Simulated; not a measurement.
# Scatterers in a linear Cu chain, part 4 of 4

Wanted: T(E), conductance and thermopower of the chain with each of a few defects.

DFT PBE, plane waves, PAW; relaxation of a chain's period (the session's first sound run).

So far, conductance of the junction (G₀): step 5 (the open system, spin collinear) 0.986; step 8 (transmission between the leads, spin none) 0.997.

## Step 10: The same system on other settings

This step: DFT PBE, plane waves, PAW; transmission of a junction in a chain; changed: scf.algorithm = "density_mixing", scf.lower_state_search = "off".

System of this step: linear Cu chain, one Cu replaced by Os. The cell holds 13 atoms: 12 Cu and 1 Os. Cell: a = 7.500 Å, b = 7.500 Å, c = 30.149 Å, α = 90.0°, β = 90.0°, γ = 90.0°. Regions: held atoms, 7 atoms (7 Cu); free atoms, 6 atoms (5 Cu and 1 Os). Vacuum lies along a and b. The structure's axis is c.

The atoms of the transmission run (one Cu replaced by Os) are kept and the input is varied, to see whether the result depends on it. The ELF is not written this time.

input.yaml reads:

```yaml
crystal:
  lattice:
    - [7.5, 0.0, 0.0]
    - [0.0, 7.5, 0.0]
    - [0.0, 0.0, 30.1489504612]
  atoms:
    - { symbol: Cu, position: [0.5, 0.5, 0.0] }
    - { symbol: Cu, position: [0.5, 0.5, 0.076371967] }
    - { symbol: Cu, position: [0.5, 0.5, 0.152743934] }
    - { symbol: Cu, position: [0.5, 0.5, 0.229115901] }
    - { symbol: Cu, position: [0.5, 0.5, 0.3062303928], spin: 0.1 }
    - { symbol: Cu, position: [0.5, 0.5, 0.3829609711], spin: 0.3 }
    - { symbol: Os, position: [0.5, 0.5, 0.461558733], spin: 2.28 }
    - { symbol: Cu, position: [0.5, 0.5, 0.5401545021], spin: 0.3 }
    - { symbol: Cu, position: [0.5, 0.5, 0.6168829595], spin: 0.1 }
    - { symbol: Cu, position: [0.5, 0.5, 0.6939796516] }
    - { symbol: Cu, position: [0.5, 0.5, 0.770884099] }
    - { symbol: Cu, position: [0.5, 0.5, 0.847256066] }
    - { symbol: Cu, position: [0.5, 0.5, 0.923628033] }
magnetization:
  spin_polarized: true
kpoints:
  mp_grid: { grid: [1, 1, 4] }
scf:
  occupations: { method: fermi_dirac, width: 0.05 }
  algorithm: density_mixing
  lower_state_search: "off"
hamiltonian:
  xc: pbe
output:
  transmission:
    e_range: [-2, 2]
    de: 0.035
    kmesh: [1, 1]
    reduced_basis: true
    leads: [[12, 0]]
  dos: { projected: true, e_range: [-4, 3] }
  write_potential: true
  write_density: true
  volumetric_format: npy
```

Run with:

```console
$ dft run input.yaml --threads 4 --pin off --max-ram 8192MiB --backend cpu --events-out ev --progress --plain --runs-dir out
```

Numbers of over 12 decimals in the logs are rounded to 6 here.

The log of the run:

```text
[...]
Crystal: 13 atoms, lattice volume = 1695.878 Å³
Basis set: ecut = 420 eV, 33213 PW (Γ)
Bands: 149, of which v1, the nominal top of the filled ones, is band 122 counted from 1 (121 counted from 0)
Symmetry: 8 space group operations
[...]
k-points: 3 of 4 (time reversal used)
[...]
Starting moments: Σ|m| = 3.08 μB on 5 of 13 sites
[...]
SCF iter   1: F=—  HF=-90862.418359 eV  |F-HF|=—  |Δ(HF+E_count)|=         —  Δρ=4.23e-2 (↑3.07e-2 ↓4.23e-2)  dr2=1.24e2  dr2_m=2.02e0  M=1.868 μB ∫|m|=2.157 μB  β_m=0.30  ethr=3.10e-3  ⟨swp⟩=7.2  Hψ=3752  notcnv=0  defer=10
[...]
SCF iter  15: F=—  HF=-90857.110957 eV  |F-HF|=—  |Δ(HF+E_count)|=   1.15e-1  Δρ=7.20e-3 (↑2.43e-3 ↓7.20e-3)  dr2=9.37e0  dr2_m=1.02e-1  M=5.131 μB ∫|m|=5.192 μB  β_m=0.30  ethr=8.47e-5  ⟨swp⟩=1.0  Hψ=789  notcnv=0  defer=105
[...]
spin-set hold released at iteration 15 (site moments' squared step at or under half its running peak, from the soft ceiling on): the magnetisation degrees of freedom join the quasi-Newton model from the next iteration; the mixer history was flushed
SCF iter  16: F=—  HF=-90856.798897 eV  |F-HF|=—  |Δ(HF+E_count)|=   3.12e-1  Δρ=4.83e-3 (↑2.40e-3 ↓4.83e-3)  dr2=5.52e0  dr2_m=3.10e-2  M=5.074 μB ∫|m|=5.149 μB  β_m=0.52  ethr=8.47e-5  ⟨swp⟩=3.2  Hψ=1411  notcnv=0  defer=105
[...]
SCF iter  41: F=-90856.751911 eV  HF=-90856.751911 eV  |F-HF|=4.63e-8  |Δ(HF+E_count)|=   3.55e-8  Δρ=1.44e-6 (↑7.76e-7 ↓1.44e-6)  dr2=5.61e-8  dr2_m=5.21e-9  M=4.391 μB ∫|m|=4.536 μB  ethr=3.61e-11  ⟨swp⟩=2.0  Hψ=2383  notcnv=0
SCF 1 converged in 41 iterations: F = -90856.751911 eV  dr2 = 5.61e-8
[...]
transmission: 76 of 456 steps passed
transmission: 114 of 456 steps passed
[...]
transmission: 456 of 456 steps passed
[...]
SCF converged after 41 iterations
Magnetization: 4.3910 μB (124.1955 up, 119.8045 down)
Absolute magnetization: 4.5404 μB (∫|ρ↑−ρ↓|, with the PAW one-centre terms)
[...]
Per-site moments (μB) at R_I (Å): [(0.017441, 0.949796), (0.017534, 0.949796), (0.022149, 0.949796), (0.035004, 0.949796), (0.090327, 0.954255), (0.298217, 0.954255), (2.266024, 0.977452), (0.298327, 0.954229), (0.090518, 0.954229), (0.034927, 0.956418), (0.021661, 0.949796), (0.017376, 0.949796), (0.017353, 0.949796)]
Free energy (F): -90856.751911 eV
[...]
Internal energy: -90856.587401 eV  (E = F + TS)
E sigma→0 (E₀):  -90856.669656 eV
Entropy (-TS):   -0.164511 eV (-12.655 meV/atom)
Fermi energy:    -3.032784 eV
[...]
--- Band table (eV; the first three rows and the last of 6) ---
  k-point 0 ↑: bands = [... 118 lower, -3.3217, -3.3216, -3.3216, -3.2091, -3.1702, -3.1702, -2.7347, -2.6749, ... 23 higher]
  k-point 1 ↑: bands = [... 118 lower, -3.3192, -3.3168, -3.3168, -3.2090, -3.1715, -3.1715, -2.9763, -2.3838, ... 23 higher]
  k-point 2 ↑: bands = [... 118 lower, -3.3123, -3.3123, -3.2182, -3.2086, -3.1728, -3.1728, -3.1725, -2.0487, ... 23 higher]
  k-point 2 ↓: bands = [... 118 lower, -3.1367, -3.1367, -3.0747, -2.8578, -2.8578, -2.8546, -2.4025, -1.9637, ... 23 higher]
--- Transmission ---
  basis      : 497 plane waves across, 38 finite elements along
  points     : 1, standing for a mesh of 1 x 1
[...]
filled         : 44.3 meV over the level at which it is neutral
    channels       : 1.000000e0 up, 1.000000e0 down
[...]
junction   : crystal 0 to crystal 0, 0.45 to 28.30 Å
    transmission   : 9.708839e-1 up, 9.994692e-1 down
[...]
conductance    : 1.3588e14 S/m² at 300 K (1.3750e14 on every other energy)
[...]
resistance     : 7.1646e-4 Ω µm² beyond half of each lead's own
```

The job ended after 95 s (4 threads of Intel Xeon 6975P-C (Granite Rapids), shared host; peak memory 4.5 GiB; 5.7 min of CPU time).

This step gave:

| Quantity | Value |
| --- | --- |
| energy at zero smearing | -90856.6697 eV |
| step of the lead's Hamiltonian | 7.8 meV |
| conductance of the junction | 0.9865 G₀ |

Transmission against energy, zero at the Fermi level:

```csv
energy (eV),spin up,spin down
-2.000,0.560,0.655
-1.895,0.474,0.589
-1.790,0.377,0.555
-1.720,2.17,0.00494
-1.685,1.58,0.183
-1.615,1.95,0.210
-1.510,2.21,0.263
-1.405,2.58,0.255
-1.335,2.92,0.290
-1.300,2.88,0.353
-1.195,2.59,0.808
-1.090,1.77,1.21
-0.985,1.77,1.13
-0.915,1.56,1.20
-0.845,1.38,1.21
-0.810,1.31,1.21
-0.705,1.16,1.20
-0.600,1.07,1.17
-0.495,1.02,1.14
-0.390,0.990,1.12
-0.285,0.980,1.11
-0.215,0.976,1.11
-0.110,0.970,1.09
-0.005,0.971,0.999
0.100,0.972,0.993
0.205,0.973,0.964
0.310,0.975,0.999
0.415,0.977,1.000
0.485,0.978,1.000
0.590,0.980,1.000
0.695,0.982,0.999
0.800,0.984,0.999
0.905,0.986,0.999
1.010,0.988,0.999
1.115,0.990,1.000
1.185,0.991,1.000
1.290,0.993,1.000
1.395,0.995,1.000
1.500,0.996,1.000
1.605,0.997,1.000
1.710,0.999,1.000
1.815,0.999,1.000
1.885,1.000,1.000
```

Open channels of the lead against energy, zero at the Fermi level:

```csv
energy (eV),spin up,spin down
-2.00,1,1
-1.90,1,1
-1.79,1,1
-1.69,3,3
-1.58,3,3
-1.48,3,3
-1.37,3,3
-1.23,3,3
-1.12,3,3
-1.02,4,4
-0.92,4,4
-0.81,6,6
-0.70,6,6
-0.60,6,6
-0.49,6,6
-0.39,4,4
-0.28,4,4
-0.18,4,4
-0.07,1,3
-0.01,1,1
0.07,1,1
0.17,1,1
0.28,1,1
0.38,1,1
0.48,1,1
0.59,1,1
0.69,1,1
0.80,1,1
0.91,1,1
1.01,1,1
1.11,1,1
1.22,1,1
1.36,1,1
1.47,1,1
1.57,1,1
1.68,1,1
1.78,1,1
1.89,1,1
1.99,1,1
```

It took 95 s against 85 s for the run it varies, and the conductance is 0.986 G₀ against 0.986 G₀.

Side by side:

```csv
quantity,this run,the run it varies,difference
total moment (μB),4.3910,4.3910,-5.7e-5
absolute moment (μB),4.5404,4.5404,-5.4e-5
"transmission at the energy nearest the Fermi level, spin up",0.97088,0.97089,-3.6e-6
"transmission at the energy nearest the Fermi level, spin down",0.99947,0.99947,-1.4e-6
```

## Step 11: What came out

```yaml
conductance_of_the_perfect_wire: 1.10 G₀
conductance_one_cu_replaced_by_os: 0.986 G₀
thermopower_one_cu_replaced_by_os: 1.31 μV/K
conductance_two_cu_replaced_by_cd_2_periods_apart: 0.997 G₀
thermopower_two_cu_replaced_by_cd_2_periods_apart: -0.170 μV/K
```

**Reading.** The lowest conductance comes with one Cu replaced by Os (0.986 G₀) and the highest with two Cu replaced by Cd, 2 periods apart (0.997 G₀); the error terms are large enough to blur that order. With one Cu replaced by Os, 90 % of the conductance of that run's own lead (1.10 G₀) is left, so it scatters little at the Fermi level. With two Cu replaced by Cd, 2 periods apart, 91 % of the conductance of that run's own lead (1.09 G₀) is left, so it scatters little at the Fermi level. Transport is coherent and elastic here: the atoms are frozen, so scattering by vibrations plays no part. The free region is short: held atoms still bear up to 0.4 eV/Å after a relaxation. Spin-orbit coupling is left out, which matters for the bands of heavy atoms. No search over magnetic orders was made; another may lie lower. One term of the program's error estimate for a conductance, of a junction or of the perfect wire, reaches 28 % in this session. A cell with an odd number of electrons ran without spin; a level of the scatterer near the Fermi level could split if spin were allowed. Conductances of a perfect chain off the multiples of half a G0 come from band edges within the thermal window; the square box also splits pairs of bands that an isolated chain keeps degenerate, which moves such edges. The lead's cell of one atom keeps the chain straight and evenly spaced; a zigzag or dimerised form may lie lower.

[Logs are printed without paths, hosts, clocks, repeated set-up lines and the standing remarks that a program may print on its own settings, such as how far it seeks lower states.]

[Hosts, paths, dates, database ids (printed as entryN), source tags and the programs' standing remarks are cut or masked in the printed files.]
